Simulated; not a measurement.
# Calculated records

```xyz
8
Lattice="3.664 0.000 0.000 -1.832 3.173 0.000 0.000 0.000 14.177" Properties=species:S:1:pos:R:3 pbc="T T T" subject="SiPb2C, from a guessed structure to a relaxed one" method="DFT, r2SCAN, plane-wave PAW, files of the set soft_1, scalar-relativistic, no spin, cell and ions relaxed at zero pressure; PAW set soft_1 (and 1 further level or step)" program="unnamed code" settings_of_one_run="cutoff 500 eV, 9×9×2 k-mesh, Fermi-Dirac occupations, smearing width 0.05 eV, PAW set soft 1" cost="2 runs, 98 s in all on 4 threads of Arm Neoverse N1, shared host (the runs of this entry)" notes="Bands cross the Fermi level, so it is a metal or semimetal at this level. Spin-orbit coupling is left out, which can matter for elements this heavy." space_group_relaxed="P6_3/mmc" conventional_cell="a = 3.664, b = 3.664, c = 14.177 Å; α = 90.0°, β = 90.0°, γ = 120.0°" volume_per_atom="20.60 Å³ (guess 20.86)"
Pb    1.832    1.058   12.775
Pb    0.000    2.115    1.402
Pb    0.000    2.115    5.686
Pb    1.832    1.058    8.491
Si    0.000    2.115   10.633
Si    1.832    1.058    3.544
C     0.000    0.000    0.000
C     0.000    0.000    7.089
```

[Logs are printed without paths, hosts, clocks, repeated set-up lines and the standing remarks that a program may print on its own settings, such as how far it seeks lower states.]

[Hosts, paths, dates, database ids (printed as entryN), source tags and the programs' standing remarks are cut or masked in the printed files.]
